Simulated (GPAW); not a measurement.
**C K-edge XANES of La3AlC (Pm-3m)**

What does one-electron theory with a core hole give for the C K edge of La3AlC (Pm-3m)?

Main program and level: GPAW 26.7.0; X-ray absorption from dipole matrix elements to empty bands, plane-wave PAW LDA, without spin-orbit coupling.

## 1. Starting point

Symmetry: Pm-3m, No. 221, cubic system. The conventional cell has a = 5.205 Å, b = 5.205 Å, c = 5.205 Å, α = 90.00°, β = 90.00°, γ = 90.00°. La has 2 C at 2.60 Å and 4 Al at 3.68 Å and 8 La at 3.68 Å nearest. Nearest to Al lie 12 La at 3.68 Å. Nearest to C lie 6 La at 2.60 Å. Farther neighbours are not listed.

Structure file:

```
La Al C
1.0
     5.20513    0.00000    0.00000
     0.00000    5.20513    0.00000
     0.00000    0.00000    5.20513
La Al C
3 1 1
Cartesian
  0.0000 2.6026 2.6026
  2.6026 0.0000 2.6026
  2.6026 2.6026 0.0000
  0.0000 0.0000 0.0000
  2.6026 2.6026 2.6026
```

## 2. The field without a hole

The ground state comes first: it tells whether the system has a gap, which decides how the excited electron is treated.

The input, scf.py:

```python
import numpy as np
from ase import Atoms
from ase.parallel import parprint, paropen
from gpaw import GPAW, PW, FermiDirac, Mixer, MixerDif, setup_paths
from gpaw.test import gen
setup_paths.insert(0, '.')
gen('C', name='nch1s', xcname='LDA', corehole=(1, 0, 0), write_xml=True)
from gpaw.mpi import world
world.barrier()

atoms = Atoms('La3AlC',
    cell=[[5.205131, 0, 0],
     [0, 5.205131, 0],
     [0, 0, 5.205131]],
    scaled_positions=[[0, 0.5, 0.5],
     [0.5, 0, 0.5],
     [0.5, 0.5, 0],
     [0, 0, 0],
     [0.5, 0.5, 0.5]],
    pbc=True)
atoms.calc = calc = GPAW(legacy_gpaw=True, mode=PW(430, force_complex_dtype=True), xc='LDA', setups={4: 'nch1s'},
    kpts={'size': (5, 5, 5), 'gamma': True}, occupations=FermiDirac(0.05),
    charge=0, mixer=Mixer(0.1, 5, 50), maxiter=150,
    convergence={'density': 0.0001, 'eigenstates': 1e-6}, txt='scf.txt')
energy = atoms.get_potential_energy() + calc.get_reference_energy()
ef = calc.get_fermi_level()
out = dict(energy=energy, fermi=ef, forces=atoms.get_forces().tolist())
parprint(f'all-electron energy {energy:.4f} eV, Fermi level {ef:.4f} eV')
ev = np.array([[calc.get_eigenvalues(k, s) for k in range(len(calc.get_ibz_k_points()))] for s in range(calc.get_number_of_spins())])
out['homo'], out['lumo'], out['counts'] = ev[ev < ef].max(), ev[ev > ef].min(), sorted(set((ev < ef).sum((0, 2)).tolist()))
out['filled'] = (ev[:, 0] < ef).sum(1).tolist()
import json
with paropen('out.json', 'w') as f:
    json.dump(out, f)
```

Command:

```console
> OMP_NUM_THREADS=1 mpirun -n 2 gpaw python scf.py
```

Numbers of over 12 decimals in the logs are rounded to 6 here.

The log of the run:

```text
Input parameters:
  convergence: {density: 0.0001,
                eigenstates: 1e-06}
  kpts: {gamma: True,
         size: (5, 5, 5)}
  maxiter: 150
  mixer: {backend: pulay,
          beta: 0.1,
          method: separate,
          nmaxold: 5,
          weight: 50}
  mode: {ecut: 430.0,
         force_complex_dtype: True,
         name: pw}
  occupations: {fixmagmom: False,
                name: fermi-dirac,
                width: 0.05}
  setups: {4: nch1s}

Initialize ...

[... PAW data sets ...]

Reference energy: -700413.092587  # eV

Spin-paired calculation

[... convergence settings ...]
Symmetries present (total): 48
  [... symmetry matrices ...]

125 k-points: 5 x 5 x 5 Monkhorst-Pack grid
10 k-points in the irreducible part of the Brillouin zone
       k-points in crystal coordinates                weights
   0:     0.00000000    0.00000000    0.00000000          1/125
   1:     0.20000000    0.00000000    0.00000000          6/125
   2:     0.20000000    0.20000000    0.00000000         12/125
   3:     0.20000000    0.20000000    0.20000000          8/125
   4:     0.40000000    0.00000000    0.00000000          6/125
   5:     0.40000000    0.20000000    0.00000000         24/125
   6:     0.40000000    0.20000000    0.20000000         24/125
   7:     0.40000000    0.40000000    0.00000000         12/125
   8:     0.40000000    0.40000000    0.20000000         24/125
   9:     0.40000000    0.40000000    0.40000000          8/125

Wave functions: Plane wave expansion
  Cutoff energy: 430.000 eV
  Number of coefficients (min, max): 2839, 2897
  Pulay-stress correction: 0.000000 eV/Ang^3 (de/decut=0.000000)
  Using FFTW library
  Wavefunction extrapolation:
    Improved wavefunction reuse through dual PAW basis

Occupation numbers: Fermi-Dirac:
  width: 0.0500  # eV

Eigensolver
   Davidson(niter=2)

Densities:
  Coarse grid: 25*25*25 grid
  Fine grid: 50*50*50 grid
  Total Charge: 0.000000

Density mixing:
  Method: separate
  Backend: pulay
  Linear mixing parameter: 0.1
  old densities: 5
  Width of damping distribution: 1.1
  Damping of long wavelength oscillations: 50

[... Hamiltonian set-up ...]
Number of atoms: 5
Number of atomic orbitals: 68
Number of bands in calculation: 28
Number of valence electrons: 40
Bands to converge: occupied

... initialized

Initializing position-dependent things.

Density initialized from atomic densities
Creating initial wave functions:
  28 bands from LCAO basis set

Positions:
   0 La     0.000000    2.602565    2.602565    ( 0.0000,  0.0000,  0.0000)
   1 La     2.602565    0.000000    2.602565    ( 0.0000,  0.0000,  0.0000)
   2 La     2.602565    2.602565    0.000000    ( 0.0000,  0.0000,  0.0000)
   3 Al     0.000000    0.000000    0.000000    ( 0.0000,  0.0000,  0.0000)
   4 C      2.602565    2.602565    2.602565    ( 0.0000,  0.0000,  0.0000)

Unit cell:
           periodic     x           y           z      points  spacing
  1. axis:    yes    5.205131    0.000000    0.000000    25     0.2082
  2. axis:    yes    0.000000    5.205131    0.000000    25     0.2082
  3. axis:    yes    0.000000    0.000000    5.205131    25     0.2082

  Lengths:   5.205131   5.205131   5.205131
  Angles:   90.000000  90.000000  90.000000

Effective grid spacing dv^(1/3) = 0.2082

iter:   1   -34.898430
iter:   2   -32.267428   -0.01  -0.96
iter:   3   -31.324611   +0.33  -1.05
iter:   4   -31.613954   -0.08  -1.33
iter:   5   -32.257295   -0.18  -1.23
iter:   6   -31.442488   +0.12  -1.24
iter:   7   -31.066877   -0.76  -1.51
iter:   8   -31.048979   -0.92  -2.01
iter:   9   -31.048340c  -1.51  -2.03
iter:  10   -31.042737c  -1.36  -2.34
iter:  11   -31.043614c  -1.96  -2.53
iter:  12   -31.054569c  -1.70  -2.55
iter:  13   -31.044206c  -2.40  -2.24
iter:  14   -31.042945c  -2.33  -2.71
iter:  15   -31.043286c  -2.73  -2.92
[...]
iter:  19   -31.043217c  -4.18  -3.76
iter:  20   -31.043219c  -4.36  -3.82
iter:  21   -31.043226c  -4.56  -3.90
iter:  22   -31.043230c  -4.76  -4.11c
iter:  23   -31.043234c  -4.90  -4.21c
iter:  24   -31.043235c  -5.13  -4.66c
iter:  25   -31.043235c  -5.32  -4.79c
iter:  26   -31.043235c  -5.51  -4.90c
iter:  27   -31.043235c  -5.68  -5.08c
iter:  28   -31.043236c  -5.85  -5.18c
iter:  29   -31.043236c  -6.03c -5.40c

Converged after 29 iterations.

Dipole moment: (0.000000, 0.000000, 0.000000) |e|*Ang

Energy contributions relative to reference atoms: (reference = -700413.092587)

Kinetic:        +37.259039
Potential:      -27.924990
External:        +0.000000
XC:             -38.671291
Entropy (-ST):   -0.036879
Local:           -1.687553
SIC:             +0.000000
--------------------------
Free energy:    -31.061675
Extrapolated:   -31.043236

Showing only first 2 kpts
 Kpt  Band  Eigenvalues  Occupancy
  0    18      7.60849    1.99991
  0    19      8.18225    0.35937
  0    20      8.18227    0.35923
  0    21      8.18227    0.35923

  1    18      7.71553    1.99919
  1    19      7.80046    1.99560
  1    20      8.20235    0.25560
  1    21      8.20237    0.25552

Fermi level: 8.10632

No gap
No difference between direct/indirect transitions

Forces in eV/Ang:
  0 La    0.00000   -0.00000    0.00000
  1 La   -0.00000    0.00000    0.00000
  2 La   -0.00000    0.00000    0.00000
  3 Al    0.00000    0.00000    0.00000
  4 C    -0.00000   -0.00000   -0.00000
Scalar-relativistic atomic LDA calculation for C (Carbon, Z=6)
Core hole in 1s state (1s occupation: 2.0)
300 radial gridpoints.
|------------------------------------------------|
|------------------------------------------------|
[... the atom generator's iteration count ...]

Energy contributions:
-------------------------
Kinetic:      +37.233774
XC:            -4.729621
Potential:    -69.944456
-------------------------
Total:        -37.440303

state      eigenvalue         ekin         rmax
-----------------------------------------------
1s^2.0 :    -9.951671    15.733548        0.175
2s^2.0 :    -0.501207     1.649369        1.216
2p^2.0 :    -0.198967     1.233970        1.191
-----------------------------------------------
(units: Bohr and Hartree)

Generating PAW setup
Kinetic energy of the core from tauc = 31.481335
Cutoffs:
rc(s)=1.200
rc(p)=1.200
rc(d)=1.200
rc(vbar)=1.080
rc(comp)=1.200
rc(nct)=1.200

Kinetic energy of the core states: 31.467096
Charge: 0.0
Core electrons: 2.0
Valence electrons: 4.0
Pseudo-core charge: 0.032813
Shape function alpha=6.944
Pseudo-electron charge 4.032078
state    eigenvalue         norm
--------------------------------
2s(2) :    -0.501207     1.045313
*s    :     0.498793
2p(2) :    -0.198967     0.954320
*p    :     0.801033
*d    :     0.000000
--------------------------------

Diagonalizing with gridspacing h=0.050

state   all-electron     PAW
-------------------------------
2s:      -0.501207    -0.501829
2p:      -0.198967    -0.199729
*d:                    0.045938
*f:                    0.074849
-------------------------------
all-electron energy -700444.1358 eV, Fermi level 8.1063 eV
```

Elapsed: 15 s, on 2 MPI ranks of Arm Neoverse V2, shared host; peak memory 0.22 GiB.

The mesh shows no gap, so the system is treated as a metal and the core electron is put at the Fermi level (neutral cell).

## 3. Spectrum without a core hole, C atom 5

Without a hole the spectrum is the empty density of states of the right symmetry on the absorber, weighted by matrix elements. It needs only the small cell and serves as the baseline. The data set with a hole of occupation 0 only carries the core orbital.

The absorber has 6 La at 2.60 Å (octahedral, site symmetry m-3m).

The input, xas.py:

```python
import numpy as np
from ase import Atoms
from ase.parallel import parprint, paropen
from gpaw import GPAW, PW, FermiDirac, Mixer, MixerDif, setup_paths
from gpaw.test import gen
setup_paths.insert(0, '.')
gen('C', name='nch1s', xcname='LDA', corehole=(1, 0, 0), write_xml=True)
from gpaw.mpi import world
world.barrier()

atoms = Atoms('La3AlC',
    cell=[[5.205131, 0, 0],
     [0, 5.205131, 0],
     [0, 0, 5.205131]],
    scaled_positions=[[0, 0.5, 0.5],
     [0.5, 0, 0.5],
     [0.5, 0.5, 0],
     [0, 0, 0],
     [0.5, 0.5, 0.5]],
    pbc=True)
atoms.calc = calc = GPAW(legacy_gpaw=True, mode=PW(430, force_complex_dtype=True), xc='LDA', setups={4: 'nch1s'},
    kpts={'size': (7, 7, 7), 'gamma': True}, occupations=FermiDirac(0.1),
    charge=0, mixer=Mixer(0.1, 5, 50), maxiter=150,
    convergence={'density': 0.0001, 'eigenstates': 1e-6}, txt='scf.txt')
energy = atoms.get_potential_energy() + calc.get_reference_energy()
ef = calc.get_fermi_level()
out = dict(energy=energy, fermi=ef, forces=atoms.get_forces().tolist())
parprint(f'all-electron energy {energy:.4f} eV, Fermi level {ef:.4f} eV')
ev = np.array([[calc.get_eigenvalues(k, s) for k in range(len(calc.get_ibz_k_points()))] for s in range(calc.get_number_of_spins())])
out['homo'], out['lumo'], out['counts'] = ev[ev < ef].max(), ev[ev > ef].min(), sorted(set((ev < ef).sum((0, 2)).tolist()))
out['filled'] = (ev[:, 0] < ef).sum(1).tolist()

from ase.units import Ha
from gpaw.xas import dipole_matrix_elements
nb = int(calc.get_number_of_electrons() / 2) + 102
top, nb = nb, nb + 8 + nb // 12
nscf = calc.fixed_density(kpts={'size': (4, 4, 4), 'gamma': True}, nbands=nb,
    convergence={'bands': top, 'eigenstates': 1e-5}, maxiter=60, txt='nscf.txt')
cell = atoms.cell.array
ops = [cell.T @ U.T @ np.linalg.inv(cell.T) for U in nscf.wfs.kd.symmetry.op_scc]
E = np.arange(-25, 34, 0.1)
fwhm = np.interp(E, [4, 25], [0.9, 3.5])
Y, X, zero, highest = 0, 0, 1e9, 1e9
for spin in range(nscf.get_number_of_spins()):
    wfs = nscf.wfs
    A = dipole_matrix_elements(wfs.setups[4])
    eps = np.zeros((wfs.kd.nibzkpts, nb))
    d = np.zeros((3, A.shape[1], wfs.kd.nibzkpts, nb), complex)
    for kpt in wfs.kpt_u:
        if kpt.s == spin and 4 in kpt.P_ani:
            eps[kpt.k] = kpt.eps_n * Ha
            d[:, :, kpt.k] = (kpt.weight * wfs.nspins / 2) ** 0.5 * np.inner(A, kpt.P_ani[4])
    world.sum(eps)
    world.sum(d)
    T = np.einsum('amkn,bmkn->abkn', d, d.conj()).real
    T = sum(np.einsum('ai,ijkn,bj->abkn', R, T, R) for R in ops) / len(ops)
    empty = eps > ef
    zero, highest = min(zero, eps[empty].min()), min(highest, eps[:, top - 1].min())
    lines = [(eps, T, empty)] if spin == 0 else lines + [(eps, T, empty)]
for eps, T, empty in lines:
    f = np.einsum('aakn->akn', T).reshape(3, -1)
    x = eps.ravel() - zero
    w = np.interp(x, E, fwhm) / 2.35482
    g = np.exp(-0.5 * ((E[:, None] - x) / w) ** 2) / (w * (2 * np.pi) ** 0.5)
    Y = Y + (f * empty.ravel()) @ g.T
    X = X + (f * ~empty.ravel()) @ g.T
out.update(E=E.round(2).tolist(), xas=Y.tolist(), xes=X.tolist(), zero=zero, valid=highest - zero, nk=len(eps), nb=nb)
for i in range(0, len(E), 10):
    parprint(f'{E[i]:7.2f}', *(f'{v:10.3e}' for v in Y[:, i]))
import json
with paropen('out.json', 'w') as f:
    json.dump(out, f)
```

Command:

```console
> OMP_NUM_THREADS=1 mpirun -n 2 gpaw python xas.py
```

The log of the run:

```text
Input parameters:
  convergence: {density: 0.0001,
                eigenstates: 1e-06}
  kpts: {gamma: True,
         size: (7, 7, 7)}
  maxiter: 150
  mixer: {backend: pulay,
          beta: 0.1,
          method: separate,
          nmaxold: 5,
          weight: 50}
  mode: {ecut: 430.0,
         force_complex_dtype: True,
         name: pw}
  occupations: {fixmagmom: False,
                name: fermi-dirac,
[...]
*p    :     0.801033
*d    :     0.000000
--------------------------------

Diagonalizing with gridspacing h=0.050

state   all-electron     PAW
-------------------------------
2s:      -0.501207    -0.501829
2p:      -0.198967    -0.199729
*d:                    0.045938
*f:                    0.074849
-------------------------------
all-electron energy -700444.1283 eV, Fermi level 8.1177 eV
[...]
32.00  1.714e-04  1.714e-04  1.714e-04
  33.00  1.533e-04  1.533e-04  1.533e-04
[key lines of the parts left out:]
Converged after 31 iterations.
Dipole moment: (0.000000, 0.000000, 0.000000) |e|*Ang
Free energy:    -31.102152
Fermi level: 8.11767
```

It took 53 s on 2 MPI ranks; peak memory 0.33 GiB.

The C K spectrum, C atom 5, no core hole (energy from the lowest empty level; intensity scaled to a mean of 1 over the first 20 eV):

```tsv
E (eV)	intensity
-2.0	0.00
-1.5	0.00
-1.0	0.02
-0.5	0.33
0.0	0.98
0.5	0.83
1.0	0.85
1.5	1.00
2.0	0.68
2.5	0.69
3.0	0.88
3.5	0.90
4.0	0.79
4.5	1.10
5.0	1.56
5.5	1.44
6.0	1.32
6.5	1.49
7.0	1.76
7.5	1.63
8.0	1.47
8.5	1.59
9.0	1.72
9.5	1.76
10.0	1.71
10.5	1.61
11.0	1.50
11.5	1.32
12.0	1.10
12.5	0.90
13.0	0.75
13.5	0.65
14.0	0.57
14.5	0.53
15.0	0.50
15.5	0.49
16.0	0.46
16.5	0.44
17.0	0.43
17.5	0.45
18.0	0.50
18.5	0.56
19.0	0.60
19.5	0.61
20.0	0.61
20.5	0.65
21.0	0.73
21.5	0.84
22.0	0.95
22.5	1.03
23.0	1.05
23.5	1.03
24.0	0.98
24.5	0.91
25.0	0.86
25.5	0.80
26.0	0.76
26.5	0.72
27.0	0.68
27.5	0.66
28.0	0.64
28.5	0.64
29.0	0.64
```

Main maxima below 24 eV (height): 0.1 eV (1.02), 1.4 eV (1.02), 5.1 eV (1.58), 7.1 eV (1.77), 9.5 eV (1.76) and 23.0 eV (1.05). A K edge sees empty p states on the absorber.

The same matrix elements for filled bands give the C K emission of C atom 5 (ground-state approximation; energy from the lowest empty level, largest value 1):

```tsv
E (eV)	emission
-24.00	0.00
-23.25	0.00
-22.50	0.00
-21.75	0.00
-21.00	0.00
-20.25	0.00
-19.50	0.00
-18.75	0.00
-18.00	0.00
-17.25	0.00
-16.50	0.02
-15.75	0.02
-15.00	0.00
-14.25	0.00
-13.50	0.00
-12.75	0.00
-12.00	0.00
-11.25	0.00
-10.50	0.00
-9.75	0.00
-9.00	0.00
-8.25	0.01
-7.50	0.01
-6.75	0.00
-6.00	0.00
-5.25	0.00
-4.50	0.00
-3.75	0.02
-3.00	0.34
-2.25	0.68
-1.50	1.00
-0.75	0.73
0.00	0.20
0.75	0.01
1.50	0.00
2.25	0.00
3.00	0.00
```

Emission maxima: -1.4 eV (1.00).

## 4. Supercell without a hole, the energy reference

The photon energy needs a difference of total energies, so the cell and mesh of the coming hole run are first run without a hole.

Edit scf.py of step 2 so:

```diff
@@ -10,14 +10,19 @@
 
-atoms = Atoms('La3AlC',
-    cell=[[5.205131, 0, 0],
-     [0, 5.205131, 0],
-     [0, 0, 5.205131]],
-    scaled_positions=[[0, 0.5, 0.5],
-     [0.5, 0, 0.5],
+atoms = Atoms('La6Al2C2',
+    cell=[[5.205131, 0, 5.205131],
+     [0, 5.205131, 5.205131],
+     [-5.205131, 0, 5.205131]],
+    scaled_positions=[[0, 0.5, 0],
+     [0.5, 0.5, 0.5],
+     [0.5, 0, 0],
+     [0, 0, 0.5],
+     [0, 0.5, 0.5],
      [0.5, 0.5, 0],
      [0, 0, 0],
-     [0.5, 0.5, 0.5]],
+     [0.5, 0, 0.5],
+     [0.25, 0.5, 0.75],
+     [0.75, 0.5, 0.25]],
     pbc=True)
-atoms.calc = calc = GPAW(legacy_gpaw=True, mode=PW(430, force_complex_dtype=True), xc='LDA', setups={4: 'nch1s'},
-    kpts={'size': (5, 5, 5), 'gamma': True}, occupations=FermiDirac(0.05),
+atoms.calc = calc = GPAW(legacy_gpaw=True, mode=PW(430, force_complex_dtype=True), xc='LDA', setups={8: 'nch1s'},
+    kpts={'size': (3, 3, 3), 'gamma': True}, occupations=FermiDirac(0.1),
     charge=0, mixer=Mixer(0.1, 5, 50), maxiter=150,
```

Command:

```console
> OMP_NUM_THREADS=1 mpirun -n 2 gpaw python scf.py
```

The log of the run:

```text
Input parameters:
  convergence: {density: 0.0001,
                eigenstates: 1e-06}
  kpts: {gamma: True,
         size: (3, 3, 3)}
  maxiter: 150
  mixer: {backend: pulay,
          beta: 0.1,
          method: separate,
          nmaxold: 5,
          weight: 50}
  mode: {ecut: 430.0,
         force_complex_dtype: True,
         name: pw}
  occupations: {fixmagmom: False,
                name: fermi-dirac,
[...]
2s(2) :    -0.501207     1.045313
*s    :     0.498793
2p(2) :    -0.198967     0.954320
*p    :     0.801033
*d    :     0.000000
--------------------------------

Diagonalizing with gridspacing h=0.050

state   all-electron     PAW
-------------------------------
2s:      -0.501207    -0.501829
2p:      -0.198967    -0.199729
*d:                    0.045938
*f:                    0.074849
-------------------------------
all-electron energy -1400888.2616 eV, Fermi level 8.1138 eV
[key lines of the parts left out:]
Converged after 33 iterations.
Dipole moment: (-0.000002, 0.000000, -0.000000) |e|*Ang
Free energy:    -62.217351
Fermi level: 8.11380
```

Elapsed: 39 s, on 2 MPI ranks; peak memory 0.34 GiB; 78 s of CPU time.

Reference energy: -1400888.262 eV with the cores included.

(Part 1 of 3 ends here.)

[Banner, clock and machine lines of the logs are left out without a mark of their own.]

[Logs are printed without paths, hosts, clocks, repeated set-up lines and the standing remarks that a program may print on its own settings, such as how far it seeks lower states.]

[Hosts, paths, dates, database ids (printed as entryN), source tags and the programs' standing remarks are cut or masked in the printed files.]

[Lists of maxima count a maximum above −3 eV only where it reaches 4 % of the highest in the window and stands out from its surroundings by 2 % of it (1.5 % where it reaches 55 %); shoulders and weaker maxima are passed over, and of the rest the first, up to two pre-edge ones and the few strongest are named.]
